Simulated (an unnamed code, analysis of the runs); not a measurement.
## (CH2)3 chain with methyl sulfide ends, between Au electrodes: current against bias, fitted and tested on a withheld row

System: (CH2)3 chain with methyl sulfide ends, between Au electrodes, 74 Au, 2 S, 5 C and 12 H in the cell. Electrodes: Au; the apex atoms were set 9.223 Å apart; the free molecule is CSCCCSC. Cell as run: a = 8.825, b = 8.825, c = 30.502 Å, angles 90.0, 90.0, 60.0°, 93 atoms.

Method: DFT PBE, plane waves, PAW; relaxation of a junction, electrodes held but for their tips; Landauer integrals over the computed T(E), interpolated linearly between its energies (unnamed code). Semilocal functionals put a molecule's frontier levels too near the Fermi level, so conductances off resonance usually come out too high. The mesh of 4 × 4 points across the current is coarse: where the lead's channel count steps, T(E) can show bumps that belong to the mesh. The free region is short: held atoms still bear up to 0.5 eV/Å after a relaxation. Spin-orbit coupling is left out, which matters for the bands of heavy atoms.

Current from the zero-bias T(E). The two levels move by half the bias each and T(E) is held rigid.

The table, with one value held back:

```
bias (V)  current (μA)
       0        0.0000
     0.1        0.0651
     0.2        0.1314
     0.3        0.2007
     0.4             ?
     0.5        0.3578
     0.6        0.4303
     0.7        0.4904
     0.8        0.5487
```

What current should the row at bias = 0.4 V hold? Fit a suitable law to the other rows.

**Law.** With a transmission fixed at zero bias and a window split evenly, the current is odd in the bias: the first term is the conductance and the next ones follow the change of the transmission across the window. In symbols, I = c1 V + c3 V³ + c5 V⁵, with current in μA.

**Fit.** Least squares on 7 rows gives c1 = 0.650767, c3 = 0.335786 and c5 = -0.445002.

```
bias (V)  computed      fit  computed − fit
     0.1    0.0651  0.06541        -0.00031
     0.2    0.1314  0.13270        -0.00130
     0.3    0.2007  0.20321        -0.00251
     0.5    0.3578  0.35345         0.00435
     0.6    0.4303  0.42839         0.00191
     0.7    0.4904  0.49592        -0.00552
     0.8    0.5487  0.54672         0.00198
```

In this fit the linear term is a conductance of 0.0084 G₀ (G₀ = 77.48 μS).

**Prediction.** At bias = 0.4 V the law predicts 0.27724 μA. The computed value is 0.2766 μA, 0.00064 below the prediction (0.2 % of it). The row lies between fitted rows, so this is an interpolation. The miss is smaller than the rms residual of the fit, 0.00305.

Run time: 3.1 min on 1 × NVIDIA GB200 (shared by up to 2 runs) with 16 threads of Arm Neoverse V2, shared host (unnamed code, SCF, transmission and DOS, PBE, H12Au74C5S2, 93 atoms, k-mesh 4×4×1, cutoff 420 eV).

[Logs are printed without paths, hosts, clocks, repeated set-up lines and the standing remarks that a program may print on its own settings, such as how far it seeks lower states.]

[Hosts, paths, dates, database ids (printed as entryN), source tags and the programs' standing remarks are cut or masked in the printed files.]
